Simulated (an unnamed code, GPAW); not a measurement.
# A 6-layer slab of Cd(0001): converging a work function

Aim: the settings at which the work function of a 6-layer slab of Cd(0001) stops moving.

Main program and level: GPAW 26.7.0 and the unnamed code; unnamed-code plane waves; slab in vacuum with a dipole correction, relaxation, in the first sound run; inputs show where later runs differ.

Most raw output is cut from this account.

## (1) Set-up

The cell holds 6 atoms: 6 Cd. Cell: a = 2.980 Å, b = 2.980 Å, c = 32.051 Å, α = 90.0°, β = 90.0°, γ = 60.0°. Vacuum lies along c.

## (2) Relaxation

Forces are removed first; all later runs use this geometry. The lowest 3 atoms are held at bulk positions and keep their forces.

input.yaml

```yaml
crystal:
  lattice:
    - [2.98, 0.0, 0.0]
    - [1.49, 2.5807557033, 0.0]
    - [0.0, 0.0, 32.0507]
  atoms:
    - { symbol: Cd, position: [0.6666666667, 0.6666666667, 0.2808050994] }
    - { symbol: Cd, position: [0.0, 0.0, 0.3684830597] }
    - { symbol: Cd, position: [0.6666666667, 0.6666666667, 0.4561610199] }
    - { symbol: Cd, position: [0.0, 0.0, 0.5438389801] }
    - { symbol: Cd, position: [0.6666666667, 0.6666666667, 0.6315169403] }
    - { symbol: Cd, position: [0.0, 0.0, 0.7191949006] }
kpoints:
  mp_grid: { grid: [12, 12, 1] }
hamiltonian:
  xc: pbe
scf:
  occupations: { method: fermi_dirac, width: 0.1 }
efield:
  axis: 3
  dipole_correction: true
  ramp_width: 0.05
relax:
  f_tol: 0.02
  max_steps: 60
  constraints: [{ sites: [0, 1, 2] }]
output:
  write_potential: true
  write_density: true
  volumetric_format: npy
```

The run is started by

```console
dft run input.yaml --threads 4 --pin off --max-ram 8192MiB --backend cpu --events-out ev --progress --plain --runs-dir out
```

Elapsed: 27 s, on 4 threads of Arm Neoverse V1, shared host; peak memory 0.75 GiB.

The steps of the relaxation:

```csv
step,energy less that of the first step (eV),largest force component (eV/Å)
1,0.0000,0.1211
2,-0.0175,0.0370
3,-0.0246,0.0136
4,-0.0258,0.0013
```

The run keeps the 6 symmetry operations that it works with, so distortions that break them were not tested.

The atoms that moved most (Å):

| atom | dx | dy | dz | length |
| --- | --- | --- | --- | --- |
| Cd6 | 0.000 | 0.000 | 0.422 | 0.422 |
| Cd5 | 0.000 | 0.000 | 0.310 | 0.310 |
| Cd4 | 0.000 | 0.000 | 0.151 | 0.151 |

Final coordinates:

```cif
data_structure
_symmetry_space_group_name_H-M 'P 1'
_symmetry_Int_Tables_number 1
_cell_length_a 2.9800
_cell_length_b 2.9800
_cell_length_c 32.0507
_cell_angle_alpha 90.000
_cell_angle_beta 90.000
_cell_angle_gamma 60.000
_cell_volume 246.49
loop_
_atom_site_label
_atom_site_type_symbol
_atom_site_fract_x
_atom_site_fract_y
_atom_site_fract_z
_atom_site_occupancy
Cd1 Cd 0.66667 0.66667 0.28081 1
Cd2 Cd 0.00000 0.00000 0.36848 1
Cd3 Cd 0.66667 0.66667 0.45616 1
Cd4 Cd 0.00000 0.00000 0.54855 1
Cd5 Cd 0.66667 0.66667 0.64118 1
Cd6 Cd 0.00000 0.00000 0.73237 1
```

Numbers from this step:

* free energy: -49526.5426 eV
* smearing term TS: 0.04905 eV
* symmetry operations: 6
* upper work function: 3.822 eV
* lower work function: 3.816 eV
* dipole along the normal: -2.38e-4 e·Å
* dipole field: -1.74e-4 V/Å
* vacuum level above: 9.770 eV
* vacuum level below: 9.764 eV

The electrostatic potential energy of an electron (with the applied field's), less the Fermi level, planar mean oscillates, so the rows of the table below give means over windows of 2.89 Å about each position, cut where the curve ends. Its maxima inside the range that stand out by 2 % of the span (Å: eV): 10.4: 1.12, 13.2: 1.09, 16.2: 1.60, 19.1: 1.63, 22.0: 1.55. Its minima: 9.1: -11.1, 11.9: -11.3, 14.7: -11.2, 17.5: -11.1, 20.5: -11.1, 23.4: -11.0.

Electrostatic potential energy of an electron (with the applied field's), less the Fermi level, planar mean against z; means over each step:

```
z (Å)  electrostatic potential energy of an electron (with the applied field's), less the Fermi level, planar mean (eV)
 1.45                                                                                                              3.82
 4.33                                                                                                              3.81
 7.22                                                                                                              1.18
10.11                                                                                                             -4.99
13.00                                                                                                             -5.10
15.89                                                                                                             -4.30
18.78                                                                                                             -4.26
21.67                                                                                                             -4.42
24.56                                                                                                             -2.12
27.45                                                                                                              3.81
30.34                                                                                                              3.82
```

The valence density, planar mean oscillates, so the rows of the table below give means over windows of 2.82 Å about each position, cut where the curve ends. Its maxima inside the range that stand out by 2 % of the span (Å: e/Å³): 9.1: 2.69, 11.9: 2.67, 14.7: 2.66, 17.5: 2.66, 20.5: 2.66, 23.4: 2.71. Its minima: 10.4: 0.106, 13.2: 0.107, 16.2: 0.0899, 19.0: 0.0887, 22.0: 0.0928.

Valence density, planar mean against z; means over each step:

z (Å), valence density, planar mean (e/Å³) and a bar:
```
     4.23       0.00 
     7.05       0.09 ###
     9.87       0.93 ##############################
    12.69       0.93 ##############################
    15.51       0.88 #############################
    18.33       0.90 #############################
    21.15       0.91 ##############################
    23.97       0.90 #############################
    26.79       0.00 
    29.61       0.00
```

The relaxation lowered the energy of the cell by 0.0258 eV.

## (3) Plane waves, PBE

With the geometry fixed, the planar mean of the potential gives the vacuum level on each side.

This step: GPAW, PAW setups; slab in vacuum (GPAW 26.7.0).

run.py

```python
import json
import numpy as np
from ase import Atoms
from gpaw import GPAW, PW

slab = Atoms(
    ['Cd', 'Cd', 'Cd', 'Cd', 'Cd', 'Cd'],
    positions=[
        [2.98000, 1.72050, 9.00000],
        [0.00000, 0.00000, 11.81014],
        [2.98000, 1.72050, 14.62028],
        [-0.00000, 0.00000, 17.58126],
        [2.98000, 1.72050, 20.55027],
        [-0.00000, 0.00000, 23.47290]],
    cell=[[2.98, 0.0, 0.0], [1.49, 2.58076, 0.0], [0.0, 0.0, 32.0507]],
    pbc=[True, True, False])

slab.calc = GPAW(mode=PW(400), xc='PBE', kpts={'size': (12, 12, 1), 'gamma': True},
                 occupations={'name': 'fermi-dirac', 'width': 0.1}, nbands='140%',
                 convergence={'density': 1e-05}, maxiter=200,
                 poissonsolver={'dipolelayer': 'xy'},
                 symmetry={'tolerance': 1e-3}, txt='slab.txt')
result = {}
energy = slab.get_potential_energy()
fermi = slab.calc.get_fermi_level()
v = slab.calc.get_electrostatic_potential().mean((0, 1)) - fermi
n = slab.calc.get_pseudo_density().mean((0, 1))
L = slab.cell[2, 2]
z = np.arange(len(v)) * L / len(v)
low, high = slab.positions[:, 2].min(), slab.positions[:, 2].max()
below, above = np.interp([low - 6.8, high + 6.8], z, v)
slopes = [np.interp(x, z, np.gradient(v, z)) for x in (low - 6.8, high + 6.8)]
eps = np.array([[slab.calc.get_eigenvalues(k, s) for k in range(len(slab.calc.get_ibz_k_points()))]
                for s in range(slab.calc.get_number_of_spins())]) - fermi
top, bottom = eps[eps < 0].max(), eps[eps > 0].min()
dipole = slab.get_dipole_moment()[2]
print(f'energy {energy:.4f} eV, Fermi level {fermi:.4f} eV, dipole {dipole:.5f} e A')
print(f'potential 6.8 A off the faces, from the Fermi level: lower {below:.4f} eV, upper {above:.4f} eV')
print(f'slope of the potential there: lower {slopes[0]:.5f}, upper {slopes[1]:.5f} eV/A')
print(f'nearest levels on the mesh: {top:.4f} and {bottom:.4f} eV')
print('magnetic moment', round(slab.get_magnetic_moment(), 3))
result.update(energy=energy, fermi=fermi, dipole=dipole, below=below, above=above, slopes=slopes, edges=[top, bottom],
              z=z.tolist(), v=v.tolist(), n=n.tolist(), positions=slab.positions.tolist(),
              forces=slab.get_forces(apply_constraint=False).tolist(), moments=slab.get_magnetic_moments().tolist())
json.dump(result, open('result.json', 'w'))
```

The run is started by

```console
OMP_NUM_THREADS=1 OPENBLAS_NUM_THREADS=1 python run.py
```

Numbers from this step:

* dipole along the normal: -0.001160 e·Å
* levels nearest the Fermi level on the mesh: -0.08323, 0.02313 eV from the Fermi level
* upper work function: 3.838 eV
* lower work function: 3.835 eV

The electrostatic potential energy of an electron (without an applied field's), less the Fermi level, planar mean oscillates, so the rows of the table below give means over windows of 2.88 Å about each position, cut where the curve ends. Its maxima inside the range that stand out by 2 % of the span (Å: eV): 10.4: 1.12, 13.2: 1.10, 16.1: 1.65, 19.0: 1.67, 22.0: 1.59. Its minima: 9.0: -22.3, 11.9: -22.4, 14.6: -22.5, 17.6: -22.3, 20.5: -22.3, 23.5: -22.2.

Table of electrostatic potential energy of an electron (without an applied field's), less the Fermi level, planar mean by z; means over each step:

```csv
z (Å),"electrostatic potential energy of an electron (without an applied field's), less the Fermi level, planar mean (eV)"
1.44,3.83
4.32,3.83
7.20,1.07
10.08,-7.94
12.96,-8.07
15.84,-6.88
18.72,-6.88
21.60,-7.16
24.48,-5.14
27.36,3.82
30.24,3.84
```

The pseudo valence density, planar mean oscillates, so the rows of the table below give means over windows of 2.99 Å about each position, cut where the curve ends. Its maxima inside the range that stand out by 2 % of the span (Å: e/Å³): 9.0: 1.52, 11.8: 1.50, 14.5: 1.46, 17.5: 1.50, 20.5: 1.51, 23.5: 1.52. Its minima: 10.5: 0.108, 13.2: 0.107, 16.0: 0.0903, 19.0: 0.0883, 22.0: 0.0922.

Table of pseudo valence density, planar mean by z; means over each step:

z (Å), pseudo valence density, planar mean (e/Å³) and a bar:
```
     4.49       0.00 
     7.48       0.25 ############
    10.46       0.61 ##############################
    13.46       0.59 #############################
    16.45       0.53 ##########################
    19.44       0.53 ##########################
    22.43       0.54 ###########################
    25.42       0.09 ####
    28.41       0.00
```

Force by atom:

```csv
atom,x (eV/Å),y (eV/Å),z (eV/Å),size
Cd1,0.000,0.000,-0.097,0.097
Cd2,0.000,0.000,-0.018,0.018
Cd3,0.000,0.000,0.124,0.124
Cd4,0.000,0.000,0.001,0.001
Cd5,0.000,0.000,0.004,0.004
Cd6,0.000,0.000,-0.011,0.011
```

The potential is flat to 1.5e-4 eV/Å where it is read, so the vacuum is wide enough. The geometry is the other program's minimum; here the largest force on a free atom is 0.011 eV/Å.

## (4) Cutoff 200

The cutoff limits how sharply the smooth valence waves can vary, which tells mostly near the atoms.

Edit run.py of step 3 so:

```diff
@@ -17,3 +17,3 @@
 
-slab.calc = GPAW(mode=PW(400), xc='PBE', kpts={'size': (12, 12, 1), 'gamma': True},
+slab.calc = GPAW(mode=PW(200), xc='PBE', kpts={'size': (12, 12, 1), 'gamma': True},
                  occupations={'name': 'fermi-dirac', 'width': 0.1}, nbands='140%',
```

The run finished. A setting was moved off its sound value on purpose, so it serves as a test and not as the result.

The fault put into the input: a cutoff under that of the base run: the energy of the cell lies 4.7 eV from the base value (ecut = 200).

Side by side:

```csv
quantity,this run,sound run,difference
dipole along the normal (e·Å),-0.0040013,-0.0011598,-0.00284
upper work function (eV),3.8471,3.8381,0.00909
lower work function (eV),3.8841,3.8345,0.0496
```

The two runs differ clearly in the lower work function: 3.88 eV against 3.83 eV.

## (5) Cutoff 300

Edit run.py of step 4 so:

```diff
@@ -17,3 +17,3 @@
 
-slab.calc = GPAW(mode=PW(200), xc='PBE', kpts={'size': (12, 12, 1), 'gamma': True},
+slab.calc = GPAW(mode=PW(300), xc='PBE', kpts={'size': (12, 12, 1), 'gamma': True},
                  occupations={'name': 'fermi-dirac', 'width': 0.1}, nbands='140%',
```

The run finished. A setting was moved off its sound value on purpose, so it serves as a test and not as the result.

The fault put into the input: a cutoff under that of the base run: the energy of the cell lies 1.9 eV from the base value (ecut = 300).

Side by side:

```csv
quantity,this run,sound run,difference
upper work function (eV),3.8424,3.8381,0.00432
lower work function (eV),3.8397,3.8345,0.00521
```

## (6) Cutoff 700: ecut = 700

Edit run.py of step 5 so:

```diff
@@ -17,3 +17,3 @@
 
-slab.calc = GPAW(mode=PW(300), xc='PBE', kpts={'size': (12, 12, 1), 'gamma': True},
+slab.calc = GPAW(mode=PW(700), xc='PBE', kpts={'size': (12, 12, 1), 'gamma': True},
                  occupations={'name': 'fermi-dirac', 'width': 0.1}, nbands='140%',
```

This step gave:

```yaml
dipole_along_the_normal: -0.001076 e·Å
levels_nearest_the_fermi_level_on_the_mesh: -0.08354, 0.02314 eV from the Fermi level
upper_work_function: 3.836 eV
lower_work_function: 3.831 eV
```

The electrostatic potential energy of an electron (without an applied field's), less the Fermi level, planar mean oscillates, so the rows of the table below give means over windows of 2.9 Å about each position, cut where the curve ends. Its maxima inside the range that stand out by 2 % of the span (Å: eV): 10.4: 1.14, 13.2: 1.10, 16.1: 1.66, 19.1: 1.69, 22.0: 1.58. Its minima: 9.0: -22.4, 11.8: -22.5, 14.6: -22.5, 17.7: -22.0, 20.5: -22.4, 23.5: -21.9.

Electrostatic potential energy of an electron (without an applied field's), less the Fermi level, planar mean against z; means over each step:

```csv
z (Å),"electrostatic potential energy of an electron (without an applied field's), less the Fermi level, planar mean (eV)"
1.45,3.83
4.35,3.83
7.25,0.674
10.15,-8.08
13.05,-8.19
15.95,-6.90
18.85,-6.84
21.75,-7.15
24.65,-4.04
27.55,3.83
30.45,3.84
```

The pseudo valence density, planar mean oscillates, so the rows of the table below give means over windows of 2.94 Å about each position, cut where the curve ends. Its maxima inside the range that stand out by 2 % of the span (Å: e/Å³): 9.0: 1.52, 11.8: 1.51, 14.6: 1.49, 17.7: 1.48, 20.6: 1.50, 23.5: 1.48. Its minima: 10.5: 0.107, 13.2: 0.107, 16.0: 0.0902, 19.1: 0.0887, 22.1: 0.0928.

Table of pseudo valence density, planar mean by z; means over each step:

z (Å), pseudo valence density, planar mean (e/Å³) and a bar:
```
     4.41       0.00 
     7.35       0.18 #########
    10.29       0.59 ##############################
    13.23       0.60 ##############################
    16.17       0.52 ##########################
    19.11       0.52 ##########################
    22.05       0.54 ###########################
    24.99       0.24 ############
    27.93       0.00
```

Force by atom:

| atom | x (eV/Å) | y (eV/Å) | z (eV/Å) | size |
| --- | --- | --- | --- | --- |
| Cd1 | 0.000 | 0.000 | -0.102 | 0.102 |
| Cd2 | 0.000 | 0.000 | -0.018 | 0.018 |
| Cd3 | 0.000 | 0.000 | 0.127 | 0.127 |
| Cd4 | 0.000 | 0.000 | 0.001 | 0.001 |
| Cd5 | 0.000 | 0.000 | 0.003 | 0.003 |
| Cd6 | 0.000 | 0.000 | -0.008 | 0.008 |

The upper face's work function is 3.836 eV, against 3.838 eV in the first plane-wave PBE run at this geometry.

## (7) K mesh 4×4

The mesh in the plane samples the bands: a metal's Fermi level needs it dense, and band edges must lie on it.

Edit run.py of step 6 so:

```diff
@@ -17,3 +17,3 @@
 
-slab.calc = GPAW(mode=PW(700), xc='PBE', kpts={'size': (12, 12, 1), 'gamma': True},
+slab.calc = GPAW(mode=PW(400), xc='PBE', kpts={'size': (4, 4, 1), 'gamma': True},
                  occupations={'name': 'fermi-dirac', 'width': 0.1}, nbands='140%',
```

The run finished with changed settings (kpts = [4, 4]); it serves as a test.

The two runs compared:

| quantity | this run | sound run | difference |
| --- | --- | --- | --- |
| upper work function (eV) | 4.0806 | 3.8381 | 0.243 |
| lower work function (eV) | 4.0650 | 3.8345 | 0.230 |

One result that differs is the upper work function, 4.08 eV against 3.84 eV.

## (8) K mesh 7×7

Edit run.py of step 7 so:

```diff
@@ -17,3 +17,3 @@
 
-slab.calc = GPAW(mode=PW(400), xc='PBE', kpts={'size': (4, 4, 1), 'gamma': True},
+slab.calc = GPAW(mode=PW(400), xc='PBE', kpts={'size': (7, 7, 1), 'gamma': True},
                  occupations={'name': 'fermi-dirac', 'width': 0.1}, nbands='140%',
```

The run finished with changed settings (kpts = [7, 7]); it serves as a test.

The two runs compared:

```
                quantity  this run  sound run  difference
upper work function (eV)    3.9574     3.8381       0.119
lower work function (eV)    4.0029     3.8345       0.168
```

One result that differs is the lower work function, 4.00 eV against 3.83 eV.

## (9) K mesh 18×18: kpts = [18, 18]

Edit run.py of step 8 so:

```diff
@@ -17,3 +17,3 @@
 
-slab.calc = GPAW(mode=PW(400), xc='PBE', kpts={'size': (7, 7, 1), 'gamma': True},
+slab.calc = GPAW(mode=PW(400), xc='PBE', kpts={'size': (18, 18, 1), 'gamma': True},
                  occupations={'name': 'fermi-dirac', 'width': 0.1}, nbands='140%',
```

Numbers from this step:

```
dipole along the normal                    : 1.85e-5 e·Å
levels nearest the Fermi level on the mesh : -0.01793, 0.003760 eV from the Fermi level
upper work function                        : 3.846 eV
lower work function                        : 3.871 eV
```

The electrostatic potential energy of an electron (without an applied field's), less the Fermi level, planar mean oscillates, so the rows of the table below give means over windows of 2.88 Å about each position, cut where the curve ends. Its maxima inside the range that stand out by 2 % of the span (Å: eV): 10.4: 1.20, 13.2: 1.23, 16.1: 1.72, 19.0: 1.78, 22.0: 1.62. Its minima: 9.0: -22.3, 11.9: -22.3, 14.6: -22.4, 17.6: -22.2, 20.5: -22.3, 23.5: -22.2.

Electrostatic potential energy of an electron (without an applied field's), less the Fermi level, planar mean against z; means over each step:

| z (Å) | electrostatic potential energy of an electron (without an applied field's), less the Fermi level, planar mean (eV) |
| --- | --- |
| 1.44 | 3.87 |
| 4.32 | 3.87 |
| 7.20 | 1.11 |
| 10.08 | -7.86 |
| 12.96 | -7.95 |
| 15.84 | -6.80 |
| 18.72 | -6.77 |
| 21.60 | -7.11 |
| 24.48 | -5.13 |
| 27.36 | 3.83 |
| 30.24 | 3.85 |

The upper face's work function is 3.846 eV, against 3.838 eV in the first plane-wave PBE run at this geometry.

(Part 1 of 2 ends here.)

[Logs are printed without paths, hosts, clocks, repeated set-up lines and the standing remarks that a program may print on its own settings, such as how far it seeks lower states.]

[Hosts, paths, dates, database ids (printed as entryN), source tags and the programs' standing remarks are cut or masked in the printed files.]
